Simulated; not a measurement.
Records of electronic-structure calculations.

4-layer Ga2S2 (AB) in a perpendicular field. The cell holds 16 atoms: 8 S and 8 Ga. Cell: a = 3.537 Å, b = 3.537 Å, c = 45.052 Å, α = 90.0°, β = 90.0°, γ = 120.0°. Regions: layer 1: Ga2S2, 4 atoms (2 S and 2 Ga); layer 2: Ga2S2, 4 atoms (2 S and 2 Ga); layer 3: Ga2S2, 4 atoms (2 S and 2 Ga); layer 4: Ga2S2, 4 atoms (2 S and 2 Ga). Vacuum lies along c. The calculation used plane-wave DFT, PBEsol-D3(BJ), built-in PAW (and 2 further levels or steps), with cutoff 420 eV, 18×18×1 k-mesh, Fermi-Dirac occupations, smearing width 0.02585 eV, 4 layers, stack 4-layer Ga2S2 (AB) in one of its runs. The gap without field is 1.54 eV and the ionisation energy, upper face is 5.56 eV. The electron affinity, upper face is 4.02 eV and the step between the vacuum levels is -0.0266 eV. The equivalent conductor thickness, atoms held is 25.2 Å and the equivalent conductor thickness, atoms relaxed is 25.7 Å. It took 10 runs, 14 min in all on 8 threads of Arm Neoverse V2, shared host (the runs of this entry). The induced dipole equals that of a perfect conductor 25.23 Å thick, while the outer atoms lie 27.05 Å apart; an out-of-plane ε follows only once a thickness t is chosen, by 1 − 1/ε = 25.23 Å / t. The two faces differ: the vacuum level above lies 0.03 eV lower than the one below. The program's warnings: xc potential rough in thin density. Semilocal functionals give gaps that are too small, and excitons are not included. Spin-orbit coupling is left out.

[Hosts, paths, dates, database ids (printed as entryN), source tags and the programs' standing remarks are cut or masked in the printed files.]

[Maps of the electrostatic potential energy from the program leave out the sawtooth potential of an applied field or a dipole correction, so their vacuum need not be flat; planar profiles and work functions include it.]
